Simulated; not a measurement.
# Lattice dynamics of MgI2 (model cell, started as fluorite), part 2 of 2

Wanted: vibrations and spectra of MgI2 (model cell, started as fluorite); the cell is already relaxed. After the zone centre comes a 2×2×2 q mesh on a 12×12×12 k mesh.

DFT PBEsol, scalar-relativistic, plane waves, PAW.

So far. Step 2 (Modes at Γ): Before it was imposed, the acoustic sum rule was missed by 4.7e-6 eV/Å² and the charge sum rule by 6.0e-4 e. Small misses are needed for a sound result but don't prove that mesh and cutoff are converged. The lowest optical mode is real, 41.9 cm⁻¹.

The structure was built from a prototype and need not be the compound's stable phase.

### Step 3. Response at finite wavevector

Stability and thermal properties need the whole zone. Linear response on a 2×2×2 q mesh gives force constants as far as a supercell of that size would, and the tensors from the zone-centre run are typed in so that the long-range dipole term is interpolated apart.

File input.yaml:

```yaml
crystal:
  lattice:
    - [0.0, 3.7074529804, 3.7074529804]
    - [3.7074529804, 0.0, 3.7074529804]
    - [3.7074529804, 3.7074529804, 0.0]
  atoms:
    - { symbol: Mg, position: [0.0, 0.0, 0.0] }
    - { symbol: I, position: [0.25, 0.25, 0.25] }
    - { symbol: I, position: [0.75, 0.75, 0.75] }
kpoints:
  mp_grid: { grid: [12, 12, 12] }
hamiltonian:
  xc: pbesol
scf:
  occupations: { method: fixed }
output:
  eigenvalues: true
phonons:
  method: dfpt
  qmesh: [2, 2, 2]
  temperatures: { t_max: 1000, t_step: 50 }
  qpath:
    path:
      - [[0.0, 0.0, 0.0], [0.5, 0.0, 0.5], [0.625, 0.25, 0.625]]
      - [[0.375, 0.375, 0.75], [0.0, 0.0, 0.0], [0.5, 0.5, 0.5], [0.5, 0.25, 0.75], [0.5, 0.0, 0.5]]
    npoints: 10
  non_analytic_term:
    high_frequency_dielectric_tensor: [[5.4922, 0.0, 0.0], [0.0, 5.4922, 0.0], [0.0, 0.0, 5.4922]]
    born_effective_charges:
      - { species: Mg, tensor: [[2.9083, 0.0, 0.0], [0.0, 2.9083, 0.0], [0.0, 0.0, 2.9083]] }
      - { species: I, tensor: [[-1.4541, 0.0, 0.0], [0.0, -1.4541, 0.0], [0.0, 0.0, -1.4541]] }
      - { species: I, tensor: [[-1.4541, 0.0, 0.0], [0.0, -1.4541, 0.0], [0.0, 0.0, -1.4541]] }
    source: "zone-centre run at this cell"
```

Started as:

```console
> dft run input.yaml --threads 4 --pin off --max-ram 7168MiB --backend cpu --events-out ev --progress --plain --runs-dir out
```

Numbers of over 12 decimals in the logs are rounded to 6 here.

The program printed:

```text
Warning: phonons: the dynamical matrix that this run interpolates holds no multipole term above the dipole-dipole one, and a site of this crystal is no centre of inversion, so its interpolated transverse optical and acoustic branches and sound speeds can stay off near Gamma, and the density of states and the thermodynamics with them. What a run solves at a wave vector of phonons.qpoints, Gamma apart, where the deck admits one, is free of this, and under fd what a larger phonons.supercell samples
[...]
Crystal: 3 atoms, lattice volume = 101.919 Å³
Basis set: ecut = 420 eV, 1989 PW (Γ), exchange–correlation on 72×72×72 points (8 copies of the dense FFT grid, shifted against one another)
Bands: 27, of which v1, the nominal top of the filled ones, is band 22 counted from 1 (21 counted from 0)
Symmetry: 48 space group operations
k-points: 72 of 1728
[...]
SCF iter   1: F=—  HF=-16778.578345 eV  |F-HF|=—  |Δ(HF+E_count)|=         —  Δρ=2.15e-3  dr2=2.94e-3  ethr=1.77e-3  ⟨swp⟩=5.2  Hψ=7415  notcnv=0  defer=193
[...]
SCF iter   9: F=-16778.577005 eV  HF=-16778.577005 eV  |F-HF|=7.28e-12  |Δ(HF+E_count)|=  7.28e-12  Δρ=7.45e-9  dr2=8.94e-14  ethr=1.00e-12  ⟨swp⟩=13.4  Hψ=11837  notcnv=0
SCF 1 converged in 9 iterations: F = -16778.577005 eV  dr2 = 8.94e-14
[...]
NSCF: frozen V_eff on 72 k-points
[...]
DFPT response loops at q = (0, 0, 0) (fractional): preconditioner auto → Resta (q_TF=auto, 2.372 Å⁻¹)  ε∞=9.7 (no band partly filled); β = 1.00, the filter's whole step (`scf.mixing.beta` (0.50) is not read by the response loops at its default; to damp them type it under 1.00, their step now; it binds the ground state too); Broyden in place of MSR1
[...]
SCF converged after 9 iterations
Free energy (F): -16778.577005 eV
[...]
Internal energy: -16778.577005 eV  (E = F + TS)
E sigma→0 (E₀):  -16778.577005 eV
Fermi energy:    6.206897 eV
[...]
--- Band table (eV; the first three rows and the last of 72) ---
  k-point 0: bands = [... 18 lower, 3.0326, 5.0087, 5.0087, 5.0087, 6.8471, 9.1345, 9.1345, 9.1345, ... 1 higher]
  k-point 1: bands = [... 18 lower, 3.0446, 4.7664, 4.9359, 4.9359, 7.1526, 9.1827, 9.2123, 9.2123, ... 1 higher]
  k-point 2: bands = [... 18 lower, 3.0828, 4.3219, 4.7402, 4.7402, 7.7342, 9.4201, 9.4463, 9.4463, ... 1 higher]
  k-point 71: bands = [... 18 lower, 3.5908, 3.5908, 5.8471, 5.9929, 8.1056, 10.1377, 11.6131, 11.6131, ... 1 higher]
--- Phonons (Γ-DFPT): 2 representative perturbations + reference (Σ response iterations 6) ---
  ASR residual: 2.114e-5 → 0.000e0 eV/Å²; symmetrization residual: 1.336e-6 eV/Å²
  ASR residual per site (eV/Å²): 2.11e-5 2.07e-5 2.07e-5
  Γ frequencies (cm⁻¹): 0.00 0.00 0.00 41.90 41.90 41.90 84.32 84.32 84.32
--- Phonons (arbitrary-q DFPT): 3 irreducible q on the 2×2×2 mesh ---
  q = [0.0000, 0.0000, 0.0000] (star 1, of the zone-centre solve; hermiticity 1.58e-6, symmetrization 1.71e-11): -0.00 0.00 0.00 41.90 41.90 41.90 84.32 84.32 84.32
  q = [0.0000, 0.0000, -0.5000] (star 4, 2 solved perturbations on 476 of 1728 k-point pairs; hermiticity 2.45e-5, symmetrization 4.82e-6): -45.90 -45.90 43.91 70.85 70.85 72.06 72.06 75.88 129.93
  q = [0.0000, -0.5000, -0.5000] (star 3, 4 solved perturbations in 886 linear systems a pass and spin channel, the states on 280 of 1728 k-point pairs; hermiticity 1.13e-6, symmetrization 1.02e-8): -96.03 -61.89 -61.89 -57.47 -57.47 103.81 103.81 116.40 199.94
  sum rule: each row above includes the acoustic sum rule's correction from the zone centre's row sums; it moved no ω² by more than (0.49 cm⁻¹)²
  mesh force constants: q→R imaginary residual 1.36e-16; ASR residual 2.114e-5 → 0.000e0 eV/Å²; symmetrization residual 2.665e-15 eV/Å²
  interpolated dispersion: 63 rows × 9 modes
  density of states and harmonic sums: on the 16×16×16 q-mesh, interpolated from the force constants of a 2×2×2 supercell (with the dipole–dipole term of supplied tensors)
  largest difference from the sums on the solved wave vectors: F 7.43e-2 eV, S 8.93e-5 and C_V 1.50e-5 eV/K
  zero-point energy: 0.032211 eV/cell   skipped modes (ω ≤ 0): 439, of them read as no rigid motion or as one in doubt: 436 (3.075e0 modes/cell left out, lowest -96.03 cm⁻¹)   left out of the sums: 3.42e-1 of the cell's modes: C_V's classical limit lies that fraction below 3 k_B per atom; for a crystal, a wire or a layer, F and S can be off by more, and a phonons.interpolated_qmesh denser along its periods is the remedy for the sampling
```

Run time: 99 s. Hardware: 4 threads of Intel Xeon Platinum 8488C (Sapphire Rapids), shared host; peak memory 2.9 GiB.

Numbers from this step:

```
sum-rule residual before enforcement                    : 2.11e-5 eV/Å²
lowest frequency on the path                            : -96.03 cm⁻¹
highest frequency on the path or at a solved wavevector : 199.9 cm⁻¹
lowest mode on the q mesh (acoustic modes at Γ apart)   : -96.03 cm⁻¹
```

Frequencies (cm⁻¹) solved at each irreducible wavevector; negative means imaginary. Frequencies by wavevector, by row:

```
q in reciprocal lattice units  star  mode 1  mode 2  mode 3  mode 4  mode 5  mode 6  mode 7  mode 8  mode 9
                        0 0 0     1       0       0       0    41.9    41.9    41.9    84.3    84.3    84.3
                     0 0 -0.5     4   -45.9   -45.9    43.9    70.8    70.8    72.1    72.1    75.9   129.9
                  0 -0.5 -0.5     3     -96   -61.9   -61.9   -57.5   -57.5   103.8   103.8   116.4   199.9
```

Interpolated from a 2×2×2 q mesh, with the LO-TO term (at Γ the limit along the path; where Γ stands inside the path, tables give the limit on arrival). Phonon branches along the path, in cm⁻¹:

| point | branch 1 | branch 2 | branch 3 | branch 4 | branch 5 | branch 6 | branch 7 | branch 8 | branch 9 |
| --- | --- | --- | --- | --- | --- | --- | --- | --- | --- |
| Γ | 0 | 0 | 0 | 42 | 42 | 84 | 84 | 84 | 188 |
| halfway | -61 | -61 | -34 | -34 | -20 | 85 | 98 | 98 | 188 |
| X | -96 | -62 | -62 | -58 | -58 | 104 | 104 | 116 | 200 |
| halfway | -93 | -58 | -57 | -54 | -44 | 102 | 103 | 116 | 189 |
| U | -84 | -43 | -42 | -42 | 37 | 98 | 101 | 116 | 158 |
| jump to K | -84 | -43 | -42 | -42 | 37 | 98 | 101 | 116 | 158 |
| halfway | -46 | -36 | 38 | 54 | 64 | 67 | 68 | 101 | 154 |
| Γ | 0 | 0 | 0 | 42 | 42 | 84 | 84 | 84 | 188 |
| halfway | -14 | -14 | 28 | 43 | 43 | 82 | 83 | 83 | 161 |
| L | -46 | -46 | 44 | 71 | 71 | 72 | 72 | 76 | 130 |
| halfway | -55 | -49 | -44 | 62 | 65 | 86 | 96 | 105 | 126 |
| W | -77 | -76 | -69 | 63 | 63 | 113 | 114 | 123 | 123 |
| halfway | -90 | -66 | -64 | -37 | 36 | 95 | 107 | 116 | 179 |
| X | -96 | -62 | -62 | -58 | -58 | 104 | 104 | 116 | 200 |

The phonon branches as a text plot (rows in cm⁻¹):

```
    194 |**    *********              **                       **
    181 |  ****         *           **  ***                   *
    169 |                *       ***       *                 *
    157 |                 *     *           **              *
    144 |                      *              *
    132 |                  * **                *******     *
    120 |           *********                         ***********
    107 |        ****************                     ***********
     95 |   *****       ****     ***               *****    ***
     83 |***   *            ***   **************  *** *
     70 |  ****             ******              *********  **
     58 |   *              *   ***            **  ********** *
     46 |*   **              **  ********   ** ******
     33 | **              * ***** ****   ******    *
     21 | **             *  ***     *    ***                *
      9 |                            *  **          *
     -4 |**                          ***
    -16 |  **  *            *  *  ***       *       *        **
    -28 |    **         *  *     *           *     * *
    -41 |   *  **      * **     * **          ******* *
    -53 |    ** **********   *** *                   ***      ***
    -65 |      ********     *                          **********
    -78 |        *         *                             ***
    -90 |         *********                                 *****
         Γ           X  U|K            Γ         L        W     X
```

Tetrahedra on a 16×16×16 mesh, mean over bins of 5 cm-1. Interpolated from a 2×2×2 q mesh. Table of phonon density of states by wavenumber; read off at these points:

```csv
wavenumber (cm⁻¹),phonon density of states (1/cm⁻¹/cell)
-98,1.3e-4
-88,0.00891
-78,0.0152
-68,0.0290
-58,0.072
-48,0.0711
-38,0.0421
-28,0.0340
-12,0.0156
-2,0.0147
8,0.0159
18,0.0178
28,0.0228
38,0.0261
48,0.0386
52,0.0469
58,0.0455
68,0.0392
78,0.0389
88,0.0659
98,0.0817
102,0.0966
108,0.0717
118,0.0186
128,0.0242
132,0.0215
142,0.0143
152,0.0134
162,0.0130
172,0.0128
182,0.0129
192,0.00401
202,0
```

The partial phonon density of states has structure finer than the step of the table below, so its rows give means over 10 cm⁻¹, whole bins alone (the curve runs from -105 to 215 cm⁻¹). Peaks (cm⁻¹: height): I -60.5: 0.0343, 56.3: 0.0406, 102.6: 0.0880; Mg -46.4: 0.0416, -12.2: 0.014, 40.2: 0.0124, 54.3: 0.0149, 92.5: 0.00916, 128.8: 0.0183, 159.0: 0.0162.

Phonopy on the run's constants, 13x13x13 mesh, Gaussian sigma 2.3 cm-1. Interpolated from a 2×2×2 q mesh. Partial phonon density of states against wavenumber; means over each step; values in 1/cm⁻¹/cell:

```csv
wavenumber (cm⁻¹),I,Mg
-90,0.00718,5.6e-6
-80,0.0138,5.6e-5
-70,0.0208,0.00568
-60,0.0310,0.0353
-50,0.0312,0.0383
-40,0.0263,0.0258
-30,0.0192,0.0132
-20,0.0161,0.00876
-10,0.0132,0.0104
0,0.00276,0.00114
10,0.00383,0.00177
20,0.0125,0.00566
30,0.0177,0.00715
40,0.0238,0.0101
50,0.0283,0.00946
60,0.0326,0.00831
70,0.0363,0.00776
80,0.0403,0.00486
90,0.0654,0.00726
100,0.0798,0.00684
110,0.0541,0.00480
120,0.0119,0.00404
130,0.00466,0.0155
140,0.00234,0.0132
150,0.00122,0.0105
160,0.00108,0.0132
170,8.9e-4,0.0112
180,6.8e-4,0.0123
190,2.0e-4,0.00611
200,6.2e-6,0.00120
210,0,4.1e-6
```

Symmetry leaves 3 wavevectors to solve. The lowest mode among them, the acoustic zeros apart, lies at q = (0, -0.5, -0.5) and is imaginary, 96.0i cm⁻¹, so the energy falls along it.

### Step 4. Another isotope

An isotope changes the mass and not the force constants, so no new electronic calculation is needed; the shifts show which modes move this element.

The same force constants with the mass of Mg changed from 24.305 to 25.983 u (phonopy, no LO-TO term). Both lists are sorted by frequency; levels can cross, so a row need not hold one and the same mode. Modes under 3 cm⁻¹ are left out. Isotope shifts, by row:

```csv
q,rank,natural mass (cm⁻¹),changed mass (cm⁻¹)
0 0 0,4,41.9,40.65
0 0 0,5,41.9,40.65
0 0 0,6,41.9,40.65
0 0 0,7,84.32,84.32
0 0 0,8,84.32,84.32
0 0 0,9,84.32,84.32
0 0 -0.5,1,-45.9,-44.43
0 0 -0.5,2,-45.9,-44.43
0 0 -0.5,3,43.91,43.54
0 0 -0.5,4,70.85,70.85
0 0 -0.5,5,70.85,70.85
0 0 -0.5,6,72.06,72
0 0 -0.5,7,72.06,72
0 0 -0.5,8,75.88,75.88
0 0 -0.5,9,129.9,126.7
0 -0.5 -0.5,1,-96.03,-96.03
0 -0.5 -0.5,2,-61.89,-61.89
0 -0.5 -0.5,3,-61.89,-61.89
0 -0.5 -0.5,4,-57.47,-55.58
0 -0.5 -0.5,5,-57.47,-55.58
0 -0.5 -0.5,6,103.8,103.8
0 -0.5 -0.5,7,103.8,103.8
0 -0.5 -0.5,8,116.4,116.4
0 -0.5 -0.5,9,199.9,193.4
```

A mode of this element alone would shift by -3.28 %. The highest zone-centre frequency without the field goes from 84.3 to 84.3 cm⁻¹ (+0.0 %). The product of the frequency ratios over all optical modes at Γ is 0.913; the product rule, (m/m′)^(3k/2) (M′/M)^(3/2) with k = 1 such atoms and M the mass of the cell, gives 0.913.

### Step 5. What came out

| Property | Result |
| --- | --- |
| space group (within 0.01 Å) | Fm-3m |
| volume per atom | 34.0 Å³ |
| gap on the k-mesh | 0.640 eV |
| highest optical mode at the zone centre (no LO-TO term) | 84.3 cm⁻¹ |
| top of the zone-centre spectrum with the field | 188 cm⁻¹ |
| lowest optical zone-centre mode | 41.9 cm⁻¹ |
| mean high-frequency dielectric constant | 5.49 |
| mean static dielectric constant | 110 |
| largest Born charge (third of the trace) | 2.91 e |
| lowest mode on the q mesh (acoustic modes at Γ apart) | -96.0 cm⁻¹ |
| highest frequency on the path or at a solved wavevector | 200 cm⁻¹ |
| imaginary modes on the 2×2×2 q mesh | yes |

What this shows: Modes are clearly imaginary (beyond 10i cm⁻¹) at 2 of the 3 irreducible wavevectors, most at q = (0, -0.5, -0.5) (96.0i cm⁻¹), so this structure is not a minimum of the energy. Without the field, the optical modes at Γ span 42 to 84 cm⁻¹. The highest mode in this list at Γ, 84.3 cm⁻¹, is mostly motion of I (100 % of the kinetic energy). With the macroscopic field of the longitudinal modes the top of the zone-centre spectrum lies at 188 cm⁻¹, against 84 cm⁻¹ without it. Lattice motion raises the mean dielectric constant from 5.492 to 110.3. The strongest infrared line is at 42 cm⁻¹. Averaged over orientations, the strongest Raman line at 532 nm and 300 K is at 84 cm⁻¹. The tensors are the static, non-resonant ones, while 532 nm light (2.33 eV) lies above the computed gap. The program warns that the interpolation holds no quadrupole term, so branches close to Γ can be off in this crystal. Spin-orbit coupling is left out, which can matter for the heavy elements here. The starting cell was built on a prototype and not taken from a measurement, so the phase need not exist. These are harmonic frequencies at zero temperature: anharmonic shifts, linewidths and thermal expansion are left out.

[Logs are printed without paths, hosts, clocks, repeated set-up lines and the standing remarks that a program may print on its own settings, such as how far it seeks lower states.]

[Hosts, paths, dates, database ids (printed as entryN), source tags and the programs' standing remarks are cut or masked in the printed files.]
